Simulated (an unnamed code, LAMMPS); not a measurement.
# A vacancy of Se at several sites of Zn39S26Se13 with crystalline order left by the classical run (78 atoms), part 2 of 3

At which site of Zn39S26Se13 with crystalline order left by the classical run (78 atoms) does a vacancy of Se cost least, and what about the site decides it?

unnamed code; Kohn-Sham DFT, PBE, PAW (set soft_2, large core), plane waves.

The cell: 39 Zn, 26 S and 13 Se. The quench rate of 10 K/ps far exceeds what a furnace or splat quench reaches. The network of bonds at the start is that of the classical potential that made the cell. Sampling is at Γ alone, for a cell whose shortest periodic width is 12 Å.

So far. Step 2 (Single point at the start): The r.m.s. force at the start is 0.25 eV/Å.

## (3) Relaxation

The atoms are relaxed in the fixed cell, aiming at the force tolerance of the input.

The input, input.yaml:

```yaml
crystal:
  lattice:
    - [11.8, 0.0, 0.0]
    - [0.0, 11.8, 0.0]
    - [0.0, 0.0, 11.8]
  atoms:
    [... the 78 atom lines of step 2 ...]
kpoints:
  mp_grid: { grid: [1, 1, 1] }
hamiltonian:
  xc: pbe
  pseudopotentials: { kind: paw, core: large }
scf:
  occupations: { method: gaussian, width: 0.025 }
output:
  forces: true
relax:
  f_tol: 0.05
  max_steps: 120
```

On the command line:

```bash
$ dft run input.yaml --threads 4 --pin off --max-ram 8192MiB --backend cpu --events-out ev --progress --plain --runs-dir out
```

Numbers of over 12 decimals in the logs are rounded to 6 here.

The program printed:

```text
[...]
Crystal: 78 atoms, lattice volume = 1643.032 Å³
Basis set: ecut = 420 eV, 31967 PW (Γ), exchange–correlation on 160×160×160 points (8 copies of the dense FFT grid, shifted against one another)
Bands: 429, of which v1, the nominal top of the filled ones, is band 351 counted from 1 (350 counted from 0)
Symmetry: 1 space group operations
[...]
k-points: 1
[...]
SCF iter   1: F=—  HF=-186467.994338 eV  |F-HF|=—  |Δ(HF+E_count)|=         —  Δρ=3.78e-2  dr2=1.60e1  ethr=3.10e-3  ⟨swp⟩=8.0  Hψ=2054  notcnv=0  defer=47
[...]
SCF iter   9: F=—  HF=-186463.820680 eV  |F-HF|=—  |Δ(HF+E_count)|=   2.01e-4  Δρ=2.60e-5  dr2=1.07e-5  ethr=3.46e-8  ⟨swp⟩=2.0  Hψ=707  notcnv=0  defer=73
SCF iter  10: F=-186463.820696 eV  HF=-186463.820703 eV  |F-HF|=7.31e-6  |Δ(HF+E_count)|=   2.29e-5  Δρ=2.19e-5  dr2=6.42e-6  ethr=1.53e-9  ⟨swp⟩=4.0  Hψ=1447  notcnv=0
SCF 1 converged in 10 iterations: F = -186463.820696 eV  dr2 = 6.42e-6
[...]
relax step   1: F+E_penalty+E_count = -186463.82069598 eV  Δ(F+E_penalty+E_count) = +0.000e0 eV  max|allowed force component| = 1.984e0 eV/Å  Δτ_max = 0.0000 Å  (10 SCF iters, dr2 threshold 6.25e-5 eV, accepted)
[...]
relax step   2: F+E_penalty+E_count = -186464.53424859 eV  Δ(F+E_penalty+E_count) = -7.136e-1 eV  max|allowed force component| = 7.017e-1 eV/Å  Δτ_max = 0.1946 Å  (6 SCF iters, dr2 threshold 1.00e-4 eV, accepted)
[...]
relax step   3: F+E_penalty+E_count = -186464.91453610 eV  Δ(F+E_penalty+E_count) = -3.803e-1 eV  max|allowed force component| = 5.333e-1 eV/Å  Δτ_max = 0.1945 Å  (7 SCF iters, dr2 threshold 3.08e-5 eV, accepted)
relax step   4: F+E_penalty+E_count = -186465.04460304 eV  Δ(F+E_penalty+E_count) = -1.301e-1 eV  max|allowed force component| = 4.780e-1 eV/Å  Δτ_max = 0.2000 Å  (6 SCF iters, dr2 threshold 3.56e-5 eV, accepted)
relax step   5: F+E_penalty+E_count = -186465.16772631 eV  Δ(F+E_penalty+E_count) = -1.231e-1 eV  max|allowed force component| = 1.876e-1 eV/Å  Δτ_max = 0.1951 Å  (6 SCF iters, dr2 threshold 1.00e-4 eV, accepted)
relax step   6: F+E_penalty+E_count = -186465.26647549 eV  Δ(F+E_penalty+E_count) = -9.875e-2 eV  max|allowed force component| = 3.167e-1 eV/Å  Δτ_max = 0.1951 Å  (8 SCF iters, dr2 threshold 5.42e-6 eV, accepted)
relax step   7: F+E_penalty+E_count = -186465.34691928 eV  Δ(F+E_penalty+E_count) = -8.044e-2 eV  max|allowed force component| = 3.023e-1 eV/Å  Δτ_max = 0.1956 Å  (6 SCF iters, dr2 threshold 1.54e-5 eV, accepted)
relax step   8: F+E_penalty+E_count = -186465.42243303 eV  Δ(F+E_penalty+E_count) = -7.551e-2 eV  max|allowed force component| = 1.734e-1 eV/Å  Δτ_max = 0.1922 Å  (6 SCF iters, dr2 threshold 8.32e-5 eV, accepted)
relax step   9: F+E_penalty+E_count = -186465.48936061 eV  Δ(F+E_penalty+E_count) = -6.693e-2 eV  max|allowed force component| = 1.270e-1 eV/Å  Δτ_max = 0.2000 Å  (7 SCF iters, dr2 threshold 9.89e-6 eV, accepted)
relax step  10: F+E_penalty+E_count = -186465.53686404 eV  Δ(F+E_penalty+E_count) = -4.750e-2 eV  max|allowed force component| = 1.263e-1 eV/Å  Δτ_max = 0.1951 Å  (7 SCF iters, dr2 threshold 5.31e-6 eV, accepted)
relax step  11: F+E_penalty+E_count = -186465.54195185 eV  Δ(F+E_penalty+E_count) = -5.088e-3 eV  max|allowed force component| = 3.875e-1 eV/Å  Δτ_max = 0.1991 Å  (7 SCF iters, dr2 threshold 8.57e-6 eV, accepted)
relax step  12: F+E_penalty+E_count = -186465.62959999 eV  Δ(F+E_penalty+E_count) = -8.765e-2 eV  max|allowed force component| = 1.617e-1 eV/Å  Δτ_max = 0.2000 Å  (6 SCF iters, dr2 threshold 1.00e-4 eV, accepted)
relax step  13: F+E_penalty+E_count = -186465.70413466 eV  Δ(F+E_penalty+E_count) = -7.453e-2 eV  max|allowed force component| = 1.429e-1 eV/Å  Δτ_max = 0.1969 Å  (7 SCF iters, dr2 threshold 4.56e-6 eV, accepted)
relax step  14: F+E_penalty+E_count = -186465.74270005 eV  Δ(F+E_penalty+E_count) = -3.857e-2 eV  max|allowed force component| = 2.133e-1 eV/Å  Δτ_max = 0.1990 Å  (8 SCF iters, dr2 threshold 3.56e-6 eV, accepted)
relax step  15: F+E_penalty+E_count = -186465.77010269 eV  Δ(F+E_penalty+E_count) = -2.740e-2 eV  max|allowed force component| = 1.453e-1 eV/Å  Δτ_max = 0.1774 Å  (6 SCF iters, dr2 threshold 3.55e-5 eV, accepted)
relax step  16: F+E_penalty+E_count = -186465.78443381 eV  Δ(F+E_penalty+E_count) = -1.433e-2 eV  max|allowed force component| = 5.963e-2 eV/Å  Δτ_max = 0.0429 Å  (6 SCF iters, dr2 threshold 9.81e-6 eV, accepted)
relax step  17: F+E_penalty+E_count = -186465.78787850 eV  Δ(F+E_penalty+E_count) = -3.445e-3 eV  max|allowed force component| = 1.056e-1 eV/Å  Δτ_max = 0.2000 Å  (10 SCF iters, accepted)
relax step  18: F+E_penalty+E_count = -186465.79801502 eV  Δ(F+E_penalty+E_count) = -1.014e-2 eV  max|allowed force component| = 5.340e-2 eV/Å  Δτ_max = 0.0422 Å  (9 SCF iters, accepted)
relax step  19: F+E_penalty+E_count = -186465.80927857 eV  Δ(F+E_penalty+E_count) = -1.126e-2 eV  max|allowed force component| = 7.159e-2 eV/Å  Δτ_max = 0.2000 Å  (9 SCF iters, accepted)
relax step  20: F+E_penalty+E_count = -186465.82390699 eV  Δ(F+E_penalty+E_count) = -1.463e-2 eV  max|allowed force component| = 1.029e-1 eV/Å  Δτ_max = 0.1953 Å  (9 SCF iters, accepted)
relax step  21: F+E_penalty+E_count = -186465.83947758 eV  Δ(F+E_penalty+E_count) = -1.557e-2 eV  max|allowed force component| = 1.695e-1 eV/Å  Δτ_max = 0.1950 Å  (6 SCF iters, dr2 threshold 1.06e-5 eV, accepted)
relax step  22: F+E_penalty+E_count = -186465.85704557 eV  Δ(F+E_penalty+E_count) = -1.757e-2 eV  max|allowed force component| = 2.008e-1 eV/Å  Δτ_max = 0.1958 Å  (6 SCF iters, dr2 threshold 2.87e-5 eV, accepted)
relax step  23: F+E_penalty+E_count = -186465.88075897 eV  Δ(F+E_penalty+E_count) = -2.371e-2 eV  max|allowed force component| = 2.000e-1 eV/Å  Δτ_max = 0.1919 Å  (5 SCF iters, dr2 threshold 4.03e-5 eV, accepted)
relax step  24: F+E_penalty+E_count = -186465.91219243 eV  Δ(F+E_penalty+E_count) = -3.143e-2 eV  max|allowed force component| = 1.158e-1 eV/Å  Δτ_max = 0.1949 Å  (5 SCF iters, dr2 threshold 3.97e-5 eV, accepted)
relax step  25: F+E_penalty+E_count = -186465.94447496 eV  Δ(F+E_penalty+E_count) = -3.228e-2 eV  max|allowed force component| = 1.477e-1 eV/Å  Δτ_max = 0.1950 Å  (7 SCF iters, dr2 threshold 4.50e-6 eV, accepted)
relax step  26: F+E_penalty+E_count = -186465.98200161 eV  Δ(F+E_penalty+E_count) = -3.753e-2 eV  max|allowed force component| = 1.506e-1 eV/Å  Δτ_max = 0.1951 Å  (6 SCF iters, dr2 threshold 7.32e-6 eV, accepted)
relax step  27: F+E_penalty+E_count = -186466.02895044 eV  Δ(F+E_penalty+E_count) = -4.695e-2 eV  max|allowed force component| = 1.723e-1 eV/Å  Δτ_max = 0.1963 Å  (6 SCF iters, dr2 threshold 2.27e-5 eV, accepted)
relax step  28: F+E_penalty+E_count = -186466.08620289 eV  Δ(F+E_penalty+E_count) = -5.725e-2 eV  max|allowed force component| = 1.507e-1 eV/Å  Δτ_max = 0.1951 Å  (6 SCF iters, dr2 threshold 2.97e-5 eV, accepted)
relax step  29: F+E_penalty+E_count = -186466.14941080 eV  Δ(F+E_penalty+E_count) = -6.321e-2 eV  max|allowed force component| = 1.516e-1 eV/Å  Δτ_max = 0.1953 Å  (6 SCF iters, dr2 threshold 1.74e-5 eV, accepted)
relax step  30: F+E_penalty+E_count = -186466.21569159 eV  Δ(F+E_penalty+E_count) = -6.628e-2 eV  max|allowed force component| = 1.408e-1 eV/Å  Δτ_max = 0.1954 Å  (6 SCF iters, dr2 threshold 1.76e-5 eV, accepted)
relax step  31: F+E_penalty+E_count = -186466.27866274 eV  Δ(F+E_penalty+E_count) = -6.297e-2 eV  max|allowed force component| = 1.346e-1 eV/Å  Δτ_max = 0.1903 Å  (6 SCF iters, dr2 threshold 1.71e-5 eV, accepted)
relax step  32: F+E_penalty+E_count = -186466.30324321 eV  Δ(F+E_penalty+E_count) = -2.458e-2 eV  max|allowed force component| = 7.632e-2 eV/Å  Δτ_max = 0.2000 Å  (7 SCF iters, dr2 threshold 1.56e-5 eV, accepted)
relax step  33: F+E_penalty+E_count = -186466.29833687 eV  Δ(F+E_penalty+E_count) = +4.906e-3 eV  max|allowed force component| = 1.345e-1 eV/Å  Δτ_max = 0.0692 Å  (9 SCF iters, rejected (line search))
[...]
relax step  34: F+E_penalty+E_count = -186466.30979886 eV  Δ(F+E_penalty+E_count) = -6.556e-3 eV  max|allowed force component| = 4.361e-2 eV/Å  Δτ_max = 0.0346 Å  (9 SCF iters, accepted)
SCF converged after 9 iterations
Free energy (F): -186466.309799 eV
[...]
Internal energy: -186466.309799 eV  (E = F + TS)
E sigma→0 (E₀):  -186466.309799 eV
Fermi energy:    6.927633 eV
[...]
Σ components = -186466.309799   (vs F -186466.309799, Δ=0.00e0)
--- Forces (eV/Å), atoms counted from 1 ---
  atom   1  Zn    -0.00120335    -0.00148627    -0.00184171
  atom   2  Zn    -0.00734677    -0.00341664     0.00370439
  atom   3  Zn     0.00326884     0.00270855    -0.00809887
  atom   4  Zn    -0.01290014     0.00322922    -0.00920887
[...]
atom  78  Se    -0.00394436     0.00472826    -0.00101444
  max |Σ_I F_I| component: 1.28e-5 eV/Å
--- Relaxed structure (34 steps of the walk, 33 accepted, 0 SCFs on fresh bases) ---
  F+E_penalty+E_count = -186466.30979886 eV   max|allowed force component| = 4.361e-2 eV/Å
  atoms:
    - { symbol: Zn, position: [0.858987, 0.208576, 0.015412] }
    - { symbol: Zn, position: [0.392481, 0.891965, 0.218827] }
    - { symbol: Zn, position: [0.556647, 1.010590, 0.483988] }
    - { symbol: Zn, position: [0.599407, 0.373679, 0.922257] }
[...]
- { symbol: Se, position: [0.980346, 0.747780, 0.535826] }
```

The job ended after 6.1 min (4 threads of Intel Xeon Platinum 8488C (Sapphire Rapids), shared host; peak memory 2.2 GiB).

The relaxation converged after 34 steps, 2.49 eV below its start, with a largest force component of 0.044 eV/Å.

## (4) Single point at the relaxed geometry

The electronic structure is read at the final geometry, in a run of its own.

The input, input.yaml:

```yaml
crystal:
  lattice:
    - [11.8, 0.0, 0.0]
    - [0.0, 11.8, 0.0]
    - [0.0, 0.0, 11.8]
  atoms:
    - { symbol: Zn, position: [0.85899, 0.20858, 0.01541] }
    - { symbol: Zn, position: [0.39248, 0.89197, 0.21883] }
    - { symbol: Zn, position: [0.55665, 0.01059, 0.48399] }
    - { symbol: Zn, position: [0.59941, 0.37368, 0.92226] }
    - { symbol: Zn, position: [0.27604, 0.14858, 0.3988] }
    - { symbol: Zn, position: [0.93543, 0.7635, 0.15139] }
    [... 66 atom lines left out ...]
    - { symbol: Se, position: [0.3665, 0.5759, 0.05108] }
    - { symbol: Se, position: [0.16799, 0.20009, 0.23114] }
    - { symbol: Se, position: [0.2677, 0.77107, 0.34708] }
    - { symbol: Se, position: [0.84356, 0.83052, 0.97536] }
    - { symbol: Se, position: [0.49068, 0.43244, 0.75499] }
    - { symbol: Se, position: [0.98035, 0.74778, 0.53583] }
kpoints:
  mp_grid: { grid: [1, 1, 1] }
hamiltonian:
  xc: pbe
  pseudopotentials: { kind: paw, core: large }
scf:
  occupations: { method: gaussian, width: 0.025 }
output:
  forces: true
  stress: true
  populations: intrinsic
  dos:
    method: { smearing: { sigma: 0.1 } }
    de: 0.1
    projected: { site_lists: { S: [S], Se: [Se], Zn: [Zn] } }
  eigenvalues: true
  write_density: true
  write_potential: true
  volumetric_format: npy
```

The program printed:

```text
[...]
Crystal: 78 atoms, lattice volume = 1643.032 Å³
Basis set: ecut = 420 eV, 31967 PW (Γ), exchange–correlation on 160×160×160 points (8 copies of the dense FFT grid, shifted against one another)
Bands: 429, of which v1, the nominal top of the filled ones, is band 351 counted from 1 (350 counted from 0)
Symmetry: 1 space group operations
[...]
k-points: 1
[...]
SCF iter   1: F=—  HF=-186471.200679 eV  |F-HF|=—  |Δ(HF+E_count)|=         —  Δρ=3.82e-2  dr2=1.99e1  ethr=3.10e-3  ⟨swp⟩=8.0  Hψ=2055  notcnv=0  defer=44
[...]
SCF iter  13: F=-186466.309799 eV  HF=-186466.309799 eV  |F-HF|=9.60e-10  |Δ(HF+E_count)|=   2.84e-7  Δρ=1.77e-6  dr2=7.82e-8  ethr=1.42e-11  ⟨swp⟩=21.0  Hψ=4581  notcnv=0
SCF 1 converged in 13 iterations: F = -186466.309799 eV  dr2 = 7.82e-8
[...]
SCF converged after 13 iterations
Free energy (F): -186466.309799 eV
[...]
Internal energy: -186466.309799 eV  (E = F + TS)
E sigma→0 (E₀):  -186466.309799 eV
Fermi energy:    6.927641 eV
[...]
--- Forces (eV/Å), atoms counted from 1 ---
  atom   1  Zn    -0.00146764    -0.00157745    -0.00142601
  atom   2  Zn    -0.00733222    -0.00376209     0.00369579
  atom   3  Zn     0.00288388     0.00313280    -0.00840508
  atom   4  Zn    -0.01290822     0.00328961    -0.00930500
  atom   5  Zn    -0.00195794    -0.00105299    -0.00182239
  atom   6  Zn     0.00175246     0.00203239     0.00492464
  atom   7  Zn    -0.00467761    -0.00301683    -0.00309263
  atom   8  Zn     0.00715616    -0.00726179    -0.04351552
  atom   9  Zn    -0.00049117    -0.00285495    -0.00335647
  atom  10  Zn     0.00306305     0.00037189     0.00052599
  atom  11  Zn     0.00178890     0.00631080    -0.00337169
  atom  12  Zn    -0.00134594     0.00061138     0.00329272
  atom  13  Zn     0.00295308    -0.00136260     0.00671580
  atom  14  Zn    -0.00015153     0.00419006    -0.00240853
[...]
atom  77  Se    -0.00638201     0.00158105     0.01214442
  atom  78  Se    -0.00445775     0.00447417    -0.00125082
  max |Σ_I F_I| component: 1.67e-5 eV/Å
--- Stress (GPa, compression-positive) ---
        1.040538      -1.065527       1.266914
       -1.065527       1.184236       1.678330
        1.266914       1.678330       0.256309
  P = ⅓ Tr σ = 0.8270 GPa (8.270 kbar)
--- Band table (eV) ---
[...]
--- intrinsic populations: 78 sites ---
  site symbol       q [e]
     0     Zn     10.7648
     1     Zn     10.7810
     2     Zn     10.7690
[...]
77     Se      7.2293
  spilling = 0.000000 (of n_electrons = 702.000000)
```

The job ended after 28 s (4 threads; peak memory 2.3 GiB; 1.7 min of CPU time).

The run gave:

```yaml
free_energy: -186466.3098 eV
free_energy_per_atom: -2390.5937 eV/atom
scf_cycles: 13
pressure: 0.827 GPa
r_m_s_force_component: 0.0065 eV/Å
longest_force: 0.04469 eV/Å
fermi_energy: 6.928 eV
spacing_of_highest_filled_and_lowest_empty_level: 0.8156 eV
```

Intrinsic-atomic-orbital charges by element and coordination:

```
element  coordination  atoms  mean charge (e)  spread   least    most
      S           all     26            -1.22  0.0891   -1.30  -0.784
     Se           all     13            -1.19   0.148   -1.25  -0.678
     Se             3      1           -0.678       0  -0.678  -0.678
     Se             4     12            -1.23  0.0138   -1.25   -1.20
     Zn           all     39             1.21  0.0842   0.748    1.25
     Zn             3      3            0.973   0.173   0.748    1.17
     Zn             4     36             1.23  0.0077    1.21    1.25
```

Density of states as counts of states in windows of 1 eV (from the Fermi level), total and the larger projections:

```
from (eV)  to (eV)  total   Zn d   S p  Se p  Zn s   S s
      -16      -15    2.0    0.0   0.1   0.1   0.2   0.9
      -15      -14    6.9    0.1   0.0   0.0   1.7   3.9
      -14      -13   67.1    2.4   0.2   0.2   5.8  38.6
      -13      -12    2.0    0.1   0.1   0.0   0.1   0.8
      -12       -9    0.0    0.0   0.0   0.0   0.0   0.0
       -9       -8    1.1    0.8   0.2   0.1   0.0   0.0
       -8       -7  376.8  352.4  14.4   5.1   3.2   0.8
       -7       -6   28.1   14.1   6.7   2.4   4.0   0.5
       -6       -5   46.0    6.4  18.2   8.5  10.2   1.3
       -5       -4   31.9    3.0  17.9   6.6   2.2   0.9
       -4       -3   55.6    4.1  34.4  12.8   1.5   0.5
       -3       -2   68.7    4.7  36.8  23.5   0.7   0.2
       -2       -1   13.8    0.9   5.4   6.9   0.1   0.0
       -1        0    2.0    0.0   0.4   0.2   0.9   0.2
        0        1    3.7    0.0   0.7   0.7   1.3   0.4
        1        2    9.9    0.0   1.4   0.9   4.2   0.3
        2        3   45.4    0.2   5.6   3.0  15.7   1.4
        3        4   45.2    0.1   5.4   2.6  12.6   0.7
```

The levels nearest the highest filled one (over half full), pooled over k-points and spins:

```
level less the highest filled one (eV)  occupation
                                 -1.47           2
                                 -1.40           2
                                 -1.07           2
                                -0.972           2
                                -0.900           2
                                     0           2
                                 0.816           0
                                  1.31           0
                                  1.81           0
                                  2.19           0
                                  2.24           0
                                  2.33           0
```

Electrostatic potential energy in the ab plane at fractional z = 0.407, with atoms of Zn and S and Se within 0.2 Å of it. With pseudopotentials it is smooth inside the atoms' cores, unlike the true potential.

Ten even steps from '0' (-32 eV) to '9' (10 eV), each cell a mean:
```
998889999999999998888863358999999
863236999999999999999610016999999
830003899999999999999720027999999
841014888889999999999875579999999
986568874368999999999988999999999
999999861058899999999889999999999
999999986678999988888899999999999
999999999999999841127899999999999
999999999999999600004899999875568
999999999999999720005999999731027
876689999999999875468999999831137
510048999999998778899999999976678
301038999999984336899999999999998
731369999999974236899999999999999
988899999988887678999998899999999
999999999876789999999875468999999
999999999877889999999862247999999
999999999888999999999975468854579
999999986568999999999998888501038
999999841015899999999999998401038
999999730004899999999999999843479
999999863237898889999999999988999
999999998889988888889999999999999
999999999999999887678999999999999
```
Columns run along a (11.8 Å; values clipped at the 3rd and 97th percentile), rows up along b (11.8 Å). Atoms in or near the plane, at fractional coordinates: Zn at (0.28, 0.15), Zn at (0.10, 0.88), S at (0.07, 0.48), S at (0.72, 0.91), S at (0.89, 0.20), Se at (0.54, 0.63).

Valence density in the ab plane at fractional z = 0.407, with atoms of Zn and S and Se within 0.2 Å of it. It is the smooth field of the valence electrons, not physical close to the nuclei.

Ten steps, logarithmic in the rise over the least value, from '0' (0 e/Å³) to '9' (28 e/Å³), each cell a mean:
```
001111000000000011111123321100000
013431000000000000001232232100000
137973100000000000001233332100000
136862111110000000000123221000000
012221122221100000000011100000000
000001122322100000000000000000000
000000112221100111111100000000000
000000001110001122222100000000000
000000000000001221122100000112210
100000000000001222222100000135531
222210000000000122221000000135532
333321000000001111100000000012212
332331000000012321000000000000011
233321000000112331000000000000001
111110000111111111000011100000000
000000000122211000001112211000000
000000000122210000000123321111110
000000001111100000000012221223221
000000012221000000000000111332332
000000136852100000000000001232231
000000138973111100000000001223221
000000124531111111000000000111110
000001111100111221110000000000000
000011100000001111211111111000000
```
Columns run along a (11.8 Å), rows up along b (11.8 Å). Atoms in or near the plane, at fractional coordinates: Zn at (0.28, 0.15), Zn at (0.10, 0.88), S at (0.07, 0.48), S at (0.72, 0.91), S at (0.89, 0.20), Se at (0.54, 0.63).

Filled and empty levels are parted by 0.816 eV (at Γ alone); a semilocal functional tends to put such gaps too low. In a disordered cell it changes from sample to sample, and tail or defect levels can set it. Mean intrinsic-atomic-orbital charges: S -1.22, Se -1.19, Zn +1.21 e.

(Part 2 of 3 ends here.)

[Logs are printed without paths, hosts, clocks, repeated set-up lines and the standing remarks that a program may print on its own settings, such as how far it seeks lower states.]

[Hosts, paths, dates, database ids (printed as entryN), source tags and the programs' standing remarks are cut or masked in the printed files.]
